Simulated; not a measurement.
# LaLuN2 (built on the sites of a database entry of LaN): phonon inputs changed

Which inputs matter for the phonons of LaLuN2 (built on the sites of a database entry of LaN), and which break the run?

Main program and level: unnamed code; DFT PBEsol, scalar-relativistic, plane waves, PAW.

The structure was built from a prototype and need not be the compound's stable phase.

## 1. Set-up

The structure is tetragonal, space group P4mm (No. 99). Conventional cell: a = 4.271 Å, b = 4.271 Å, c = 3.544 Å, α = 90.00°, β = 90.00°, γ = 90.00°. Lu has 4 N at 2.23 Å nearest. La has 4 N at 2.41 Å nearest. Nearest to N lie 2 Lu at 2.23 Å and 2 La at 2.41 Å. Farther neighbours and most contacts between anions are not listed.

Structure file:

```cif
data_structure
_symmetry_space_group_name_H-M 'P 1'
_symmetry_Int_Tables_number 1
_cell_length_a 4.2712
_cell_length_b 4.2712
_cell_length_c 3.5439
_cell_angle_alpha 90.000
_cell_angle_beta 90.000
_cell_angle_gamma 90.000
_cell_volume 64.65
loop_
_atom_site_label
_atom_site_type_symbol
_atom_site_fract_x
_atom_site_fract_y
_atom_site_fract_z
_atom_site_occupancy
Lu1 Lu 0.50000 0.00000 0.21840 1
La2 La 0.00000 0.50000 0.71533 1
N3 N 0.50000 0.50000 0.03314 1
N4 N 0.00000 0.00000 0.03314 1
```

## 2. Zone-centre response

The cell comes from relaxations at this level that are not shown. The zone centre comes first: it holds the modes that light can see, as far as symmetry allows. The response to a homogeneous field gives the Born charges and the dielectric tensor, and its change with displacement the Raman tensors.

The input, input.yaml:

```yaml
crystal:
  lattice:
    - [4.2711669092, 0.0, 0.0]
    - [0.0, 4.2711669092, 0.0]
    - [0.0, 0.0, 3.5439062354]
  atoms:
    - { symbol: Lu, position: [0.5, 0.0, 0.2184019494] }
    - { symbol: La, position: [0.0, 0.5, 0.715326591] }
    - { symbol: "N", position: [0.5, 0.5, 0.0331357298] }
    - { symbol: "N", position: [0.0, 0.0, 0.0331357298] }
kpoints:
  mp_grid: { grid: [8, 8, 8] }
hamiltonian:
  xc: pbesol
scf:
  occupations: { method: fixed }
output:
  eigenvalues: true
phonons:
  method: dfpt
  dielectric: true
  rigid_motions: translations
  raman: true
```

The run is started by

```
dft run input.yaml --threads 8 --pin off --max-ram 14336MiB --backend cpu --events-out ev --progress --plain --runs-dir out
```

Numbers of over 12 decimals in the logs are rounded to 6 here.

The log of the run:

```text
Engine: dft, x86_64-unknown-linux-gnu
Pseudopotentials: kind: paw
Pseudopotential: Lu, paw, valence charge 25, recommended cutoff 420 eV (normal), Lu.paw
Pseudopotential: La, paw, valence charge 11, recommended cutoff 420 eV (normal), La.paw
Pseudopotential: N, paw, valence charge 5, recommended cutoff 420 eV (normal), N.paw
Functional definition: PBEsol
  exchange = pbesol_x
  correlation = pbesol_c
Crystal: 4 atoms, lattice volume = 64.651 Å³
Basis set: ecut = 420 eV, 1259 PW (Γ), exchange–correlation on 60×60×48 points (8 copies of the dense FFT grid, shifted against one another)
Bands: 28, of which v1, the nominal top of the filled ones, is band 23 counted from 1 (22 counted from 0)
Symmetry: 8 space group operations
k-points: 260 of 512 (irreducible under 1 space group operation, time reversal used)
Non-local potential: Lu, projectors of the file, l = 0: 3, l = 1: 2, l = 2: 2, l = 3: 3
Non-local potential: La, projectors of the file, l = 0: 3, l = 1: 2, l = 2: 2, l = 3: 3
Non-local potential: N, projectors of the file, l = 0: 2, l = 1: 2, l = 2: 1
PAW form: soft (Blöchl's): semilocal exchange-correlation on the pseudo side does not see the compensation charge
PAW frozen core: Lu, regenerated for the run's functional, and the local potential with it (the file was generated under x = pbe(κ = 0.804, μ = 0.219515), c = pbe(β = 0.066725))
PAW frozen core: La, regenerated for the run's functional, and the local potential with it (the file was generated under x = pbe(κ = 0.804, μ = 0.219515), c = pbe(β = 0.066725))
PAW frozen core: N, regenerated for the run's functional, and the local potential with it (the file was generated under x = pbe(κ = 0.804, μ = 0.219515), c = pbe(β = 0.066725))
PAW one-centre angular grid: Lu, 590 points (default); XC on 64 Gauss nodes
PAW one-centre angular grid: La, 590 points (default); XC on 64 Gauss nodes
PAW one-centre angular grid: N, 110 points (default); XC on 64 Gauss nodes
Initial density: superposition of atomic densities (neutral atoms: chi_scale 0, normalization atom), corrected by the library's trained network
Initial wavefunctions: pseudopotential atomic-orbital guess
Functional: x = pbesol(κ = 0.804, μ = 0.123457), c = pbesol(β = 0.046)
SCF iter   1: F=—  HF=-21534.873858 eV  |F-HF|=—  |Δ(HF+E_count)|=         —  Δρ=1.25e-2  dr2=1.02e-1  ethr=1.77e-3  ⟨swp⟩=5.4  Hψ=31349  notcnv=0  defer=476
preconditioner: auto → Resta (q_TF=auto, 2.578 Å⁻¹)  ε∞=7.5  [insulator: Δε(μ)=0.486 eV  Ē_g=11.720 eV  n_scr=18 (ndim 8)  ℏωp=29.9 eV  f_vac=0.000  ε∞_Penn≈7.5]
SCF iter   2: F=—  HF=-21534.851395 eV  |F-HF|=—  |Δ(HF+E_count)|=   2.25e-2  Δρ=3.92e-3  dr2=8.65e-3  ethr=2.21e-4  ⟨swp⟩=3.3  Hψ=16353  notcnv=0  defer=776
SCF iter   3: F=—  HF=-21534.850440 eV  |F-HF|=—  |Δ(HF+E_count)|=   9.55e-4  Δρ=2.21e-3  dr2=2.71e-3  ethr=1.88e-5  ⟨swp⟩=2.7  Hψ=9923  notcnv=0  defer=778
SCF iter   4: F=—  HF=-21534.850309 eV  |F-HF|=—  |Δ(HF+E_count)|=   1.30e-4  Δρ=6.82e-4  dr2=2.72e-4  ethr=5.90e-6  ⟨swp⟩=3.9  Hψ=13908  notcnv=0  defer=778
SCF iter   5: F=—  HF=-21534.850168 eV  |F-HF|=—  |Δ(HF+E_count)|=   1.41e-4  Δρ=3.28e-4  dr2=5.53e-5  ethr=5.90e-7  ⟨swp⟩=3.0  Hψ=17653  notcnv=0  defer=778
SCF iter   6: F=—  HF=-21534.850147 eV  |F-HF|=—  |Δ(HF+E_count)|=   2.15e-5  Δρ=1.20e-4  dr2=1.03e-5  ethr=1.20e-7  ⟨swp⟩=2.4  Hψ=14138  notcnv=0  defer=697
SCF iter   7: F=—  HF=-21534.850146 eV  |F-HF|=—  |Δ(HF+E_count)|=   6.11e-7  Δρ=2.75e-5  dr2=4.85e-7  ethr=2.24e-8  ⟨swp⟩=2.3  Hψ=12449  notcnv=0  defer=362
SCF iter   8: F=—  HF=-21534.850147 eV  |F-HF|=—  |Δ(HF+E_count)|=   1.02e-6  Δρ=8.16e-6  dr2=3.87e-8  ethr=1.05e-9  ⟨swp⟩=2.1  Hψ=12775  notcnv=0  defer=268
SCF iter   9: F=—  HF=-21534.850147 eV  |F-HF|=—  |Δ(HF+E_count)|=   5.90e-9  Δρ=1.42e-6  dr2=9.33e-10  ethr=8.41e-11  ⟨swp⟩=2.8  Hψ=16774  notcnv=0  defer=267
SCF iter  10: F=—  HF=-21534.850147 eV  |F-HF|=—  |Δ(HF+E_count)|=  8.00e-11  Δρ=3.53e-7  dr2=5.15e-11  ethr=1.00e-12  ⟨swp⟩=17.5  Hψ=68528  notcnv=0
SCF iter  11: F=-21534.850147 eV  HF=-21534.850147 eV  |F-HF|=3.64e-12  |Δ(HF+E_count)|=  7.28e-12  Δρ=1.45e-7  dr2=8.74e-12  ethr=1.00e-12  ⟨swp⟩=7.9  Hψ=48690  notcnv=0
SCF 1 converged in 11 iterations: F = -21534.850147 eV  dr2 = 8.74e-12
  greatest PAW one-centre occupation: 0.998 electrons in one spin orbital (limit 2), on the Lu atom at site 0 (counted from 0), in its partial waves of l = 0
DFPT response loops at Γ: preconditioner auto → Resta (q_TF=auto, 2.578 Å⁻¹)  ε∞=10.3 (no band partly filled); β = 1.00, the filter's whole step (`scf.mixing.beta` (0.50) is not read by the response loops at its default; to damp them type it under 1.00, their step now; it binds the ground state too); Broyden in place of MSR1
── the response to a field inside a basis, on 14×14×10 k-points: an SCF that follows is theirs, and a resumed run solves both again ──
Bands: 24, of which v1, the nominal top of the filled ones, is band 23 counted from 1 (22 counted from 0)
k-points: 140
Initial density: handed on by an earlier stage of this run
Initial wavefunctions: pseudopotential atomic-orbital guess (no wavefunctions were taken with the density)
Eigensolver: Dense (140 Hₖ)
SCF iter   1: F=—  HF=-21534.845757 eV  |F-HF|=—  |Δ(HF+E_count)|=         —  Δρ=2.69e-4  dr2=7.16e-6  ethr=1.00e-1
preconditioner: auto → Resta (q_TF=auto, 2.578 Å⁻¹)  ε∞=9.2  [insulator: Δε(μ)=0.558 eV  Ē_g=10.470 eV  n_scr=18 (ndim 8)  ℏωp=29.9 eV  f_vac=0.000  ε∞_Penn≈9.2]
SCF iter   2: F=—  HF=-21534.845762 eV  |F-HF|=—  |Δ(HF+E_count)|=   4.46e-6  Δρ=1.42e-4  dr2=3.65e-6  ethr=1.56e-8
SCF iter   3: F=—  HF=-21534.845763 eV  |F-HF|=—  |Δ(HF+E_count)|=   1.32e-6  Δρ=6.81e-5  dr2=5.21e-7  ethr=7.93e-9
SCF iter   4: F=—  HF=-21534.845763 eV  |F-HF|=—  |Δ(HF+E_count)|=   2.14e-7  Δρ=1.35e-5  dr2=6.27e-8  ethr=1.13e-9
SCF iter   5: F=—  HF=-21534.845763 eV  |F-HF|=—  |Δ(HF+E_count)|=   3.42e-8  Δρ=4.19e-6  dr2=8.30e-9  ethr=1.36e-10
SCF iter   6: F=—  HF=-21534.845763 eV  |F-HF|=—  |Δ(HF+E_count)|=   5.46e-9  Δρ=8.22e-7  dr2=3.69e-10  ethr=1.80e-11
SCF iter   7: F=—  HF=-21534.845763 eV  |F-HF|=—  |Δ(HF+E_count)|=  2.98e-10  Δρ=2.77e-7  dr2=7.78e-11  ethr=1.00e-12
SCF iter   8: F=-21534.845763 eV  HF=-21534.845763 eV  |F-HF|=3.64e-12  |Δ(HF+E_count)|=  2.91e-11  Δρ=9.32e-8  dr2=7.16e-12  ethr=1.00e-12
SCF 1 converged in 8 iterations: F = -21534.845763 eV  dr2 = 7.16e-12
DFPT response loops at Γ: preconditioner auto → Resta (q_TF=auto, 2.578 Å⁻¹)  ε∞=10.4 (no band partly filled); β = 1.00, the filter's whole step (`scf.mixing.beta` (0.50) is not read by the response loops at its default; to damp them type it under 1.00, their step now; it binds the ground state too); Broyden in place of MSR1
DFPT response loops at Γ: mixed as the last ones told, above
WARN: field response: ε∞ stands inside a basis, on 14×14×10 points; the force constants stand on the 8×8×8 k-mesh, whose period is 8.93 times the interband length at k = (0.0000, 0.0000, 0.0000), direct gap 0.691 eV, under 14: take them and everything formed from them as unconverged, and compare with a denser kpoints.mp_grid
SCF converged after 11 iterations
Free energy (F): -21534.850147 eV
Harris-Foulkes:  -21534.850147 eV  (|F-HF|=3.64e-12)
Internal energy: -21534.850147 eV  (E = F + TS)
E sigma→0 (E₀):  -21534.850147 eV
Fermi energy:    13.669528 eV
--- Per-component energies (eV) ---
  E_band       = 91.730287
  E_kinetic    = 876.174451
  E_local      = -7768.095896  (includes V_loc(G=0)·N_el)
  E_nonlocal   = 770.902596
  E_hartree    = 3264.197962
  E_xc         = -477.343892
  E_vxc        = -561.358474  (∫ρ·V_xc dr)
  E_paw        = -12828.979482  (= ΣΔE_a)
  E_vpaw       = 245.711507  (= ΣTr[D̂ρ^β])
  E_aug_tail   = 0.000200  (compensation charges beyond the density's cutoff)
  E_ewald      = -5373.123960
  E_core_change = 1.417875  (= ΣΔE_core)
  E_smearing   = -0.000000  (= −TS)
  E_closure    = -0.000000  (closes the sum)
  Σ components = -21534.850147   (vs F -21534.850147, Δ=0.00e0)
--- Band table (eV; the first three rows and the last of 260) ---
  k-point 0: bands = [... 19 lower, 11.9860, 12.5523, 13.5394, 13.5394, 14.2300, 15.4067, 16.8628, 17.1509, ... 1 higher]
  k-point 1: bands = [... 19 lower, 11.8398, 12.1824, 13.3676, 13.3676, 14.5221, 15.5295, 17.0587, 17.3676, ... 1 higher]
  k-point 2: bands = [... 19 lower, 11.4834, 11.4834, 13.0345, 13.0345, 15.4685, 15.8658, 17.6067, 17.6667, ... 1 higher]
  k-point 259: bands = [... 19 lower, 11.9674, 12.0329, 12.0501, 12.7120, 14.6923, 17.1191, 17.1191, 17.5205, ... 1 higher]
--- Phonons (Γ-DFPT): 7 representative perturbations + reference, on 260 of 512 k-points (Σ response iterations 25) ---
  k mesh reduced under 1 symmetry operation, with k and −k counted as one. Each operation leaves every solved perturbation unchanged. A smaller set is not considered because the run solves the response to a homogeneous field
  ASR residual: 2.847e-5 → 0.000e0 eV/Å²; symmetrization residual: 1.051e-5 eV/Å²
  ASR residual per site (eV/Å²): 2.58e-5 2.85e-5 2.42e-5 2.42e-5
  Γ frequencies (cm⁻¹): 0.00 0.00 0.00 146.07 159.76 159.76 195.18 322.06 322.06 346.92 494.83 494.83
  ε∞ (high-frequency dielectric tensor):
       14.019328     0.000000    -0.000000
        0.000000    14.019328     0.000000
       -0.000000     0.000000     8.040652
  ε⁰ (static dielectric tensor: ions relaxed, cell fixed):
       38.305368    -0.000000    -0.000000
       -0.000000    38.305368    -0.000000
       -0.000000    -0.000000    13.398790
  ε⁰ − ε∞ (ionic part):
       24.286040    -0.000000    -0.000000
       -0.000000    24.286040    -0.000000
       -0.000000    -0.000000     5.358138
  softest optical mode at Γ: 146.07 cm⁻¹; the repairs (sum rule, projections) moved no ω² at Γ by more than (1.71 cm⁻¹)²
  Born effective charges Z* (e; rows j = field, columns β = displacement):
    site 0:
         5.02902    0.00000   -0.00000
         0.00000    5.02902    0.00000
        -0.00000    0.00000    1.62520
    site 1:
         4.28838    0.00000   -0.00000
         0.00000    4.28838    0.00000
        -0.00000    0.00000    2.96486
    site 2:
        -4.61298    0.00000   -0.00000
         0.00000   -4.70442    0.00000
        -0.00000    0.00000   -2.29503
    site 3:
        -4.70442    0.00000    0.00000
         0.00000   -4.61298    0.00000
         0.00000    0.00000   -2.29503
  Z* charge neutrality: 6.433e-3 e pre-enforcement
  solved inside a basis spanned on kpoints, on 14×14×10 k-points transformed towards the longest dipole: ε∞ is read to err by 5.7e-2, Z* by 3.2e-2 e (field_mesh: kpoints solves on kpoints); Z* is corrected for what the basis lacks
  Raman tensors (in the event stream and the table raman_tensors.tsv): an entry may err by 3.7e1 Å², one of the second-order susceptibility by 1.5e2 pm/V (basis, points and sum rule); their sum over the sites missed zero by 2.151e-3 Å² ahead of its enforcement
  optical modes at Γ without the LO–TO term, one row a degenerate level:
      ω (cm⁻¹)  modes    IR ((D/Å)²/amu)  static Raman (Å⁴/amu)  depolarisation
        146.07      1             0.0837               433.3868           0.199
        159.76      2             0.0145                 2.3345           0.750
        195.18      1             0.0000                23.2535           0.750
        322.06      2           150.3704               400.3405           0.750
        346.92      1            19.0755              4512.4923           0.038
        494.83      2             5.3976               193.3256           0.750
  optical modes at Γ + LO–TO along q̂ = [1.0000, 0.0000, 0.0000]:
      ω (cm⁻¹)  modes    IR ((D/Å)²/amu)  static Raman (Å⁴/amu)  depolarisation
        146.07      1             0.0837               433.3868           0.199
        159.76      1             0.0073                 1.1673           0.750
        159.77      1             0.0007                 1.7067           0.750
        195.18      1             0.0000                23.2535           0.750
        322.06      1            75.1852               200.1703           0.750
        346.92      1            19.0755              4512.4923           0.038
        478.88      1            11.3245                 2.5099           0.750
        494.83      1             2.6988                96.6628           0.750
        550.04      1            66.5661              1301.7354           0.750
  optical modes at Γ + LO–TO along q̂ = [0.0000, 1.0000, 0.0000]:
      ω (cm⁻¹)  modes    IR ((D/Å)²/amu)  static Raman (Å⁴/amu)  depolarisation
        146.07      1             0.0837               433.3868           0.199
        159.76      1             0.0073                 1.1673           0.750
        159.77      1             0.0007                 1.7067           0.750
        195.18      1             0.0000                23.2535           0.750
        322.06      1            75.1852               200.1703           0.750
        346.92      1            19.0755              4512.4923           0.038
        478.88      1            11.3245                 2.5099           0.750
        494.83      1             2.6988                96.6628           0.750
        550.04      1            66.5661              1301.7354           0.750
  optical modes at Γ + LO–TO along q̂ = [0.0000, 0.0000, 1.0000]:
      ω (cm⁻¹)  modes    IR ((D/Å)²/amu)  static Raman (Å⁴/amu)  depolarisation
        146.72      1             0.0260               440.1788           0.195
        159.76      2             0.0145                 2.3345           0.750
        195.18      1             0.0000                23.2535           0.750
        322.06      2           150.3704               400.3405           0.750
        445.84      1            19.1332             13009.1088           0.042
        494.83      2             5.3976               193.3256           0.750
```

It took 4 min on 8 threads of Intel Xeon Platinum 8259CL at 2.50GHz (Skylake/Cascade Lake), shared host; peak memory 3 GiB; 29 min of CPU time.

The column dr2 measures how far the density is from self-consistency, as an energy; F and HF (Harris–Foulkes) agree once it is small.

This step gave:

| Property | Result |
| --- | --- |
| gap on the k-mesh | 0.5605 eV |
| volume per atom | 16.16 Å³ |
| sum-rule residual before enforcement | 2.85e-5 eV/Å² |
| miss of the charge sum rule | 0.006433 e |
| estimated error of the dielectric tensor | 0.05656 |
| estimated error of the Born charges | 0.03225 e |
| point group | 4mm |
| highest optical mode at the zone centre (no LO-TO term) | 494.8 cm⁻¹ |
| lowest optical zone-centre mode | 146.1 cm⁻¹ |
| mean high-frequency dielectric constant | 12.03 |
| largest Born charge (third of the trace) | 3.894 e |
| mean static dielectric constant | 30.00 |
| top of the zone-centre spectrum with the field | 550.0 cm⁻¹ |

Without the LO-TO term. Patterns of degenerate modes are one choice out of their space. The modes at Γ (shares of kinetic energy by element, %):

| mode | frequency (cm⁻¹) | symmetry | Lu % | La % | N % |
| --- | --- | --- | --- | --- | --- |
| 1 | 0.0 | acoustic | 51 | 41 | 8 |
| 2 | 0.0 | acoustic | 51 | 41 | 8 |
| 3 | 0.0 | acoustic | 51 | 41 | 8 |
| 4 | 146.1 | A1 | 46 | 54 | 0 |
| 5 | 159.8 | E | 45 | 55 | 0 |
| 6 | 159.8 | E | 45 | 55 | 0 |
| 7 | 195.2 | B1 | 0 | 0 | 100 |
| 8 | 322.1 | E | 4 | 4 | 92 |
| 9 | 322.1 | E | 4 | 4 | 92 |
| 10 | 346.9 | A1 | 3 | 5 | 92 |
| 11 | 494.8 | E | 0 | 0 | 100 |
| 12 | 494.8 | E | 0 | 0 | 100 |

Displacements in mode 4 (146.1 cm⁻¹), the largest set to 1:
```
Lu1  0.00  0.00 -0.82
La2  0.00  0.00  1.00
N3   0.00  0.00  0.15
N4   0.00  0.00  0.15
```

Displacements in mode 8 (322.1 cm⁻¹), the largest set to 1:
```
Lu1  0.00 -0.07  0.00
La2  0.00 -0.08  0.00
N3  -0.02  0.68  0.00
N4  -0.02  1.00  0.00
```

Before it was imposed, the acoustic sum rule was missed by 2.8e-5 eV/Å² and the charge sum rule by 0.0064 e. Small misses are needed for a sound result but don't prove that mesh and cutoff are converged. The lowest optical mode is real, 146 cm⁻¹.

The log warns of the k mesh: “the force constants stand on the 8×8×8 k-mesh, whose period is 8.93 times the interband length at k = (0.0000, 0.0000, 0.0000), direct gap 0.691 eV, under 14: take them and everything formed from them as unconverged”.

[end of part 1 of 3]

[Logs are printed without paths, hosts, clocks, repeated set-up lines and the standing remarks that a program may print on its own settings, such as how far it seeks lower states.]

[Hosts, paths, dates, database ids (printed as entryN), source tags and the programs' standing remarks are cut or masked in the printed files.]
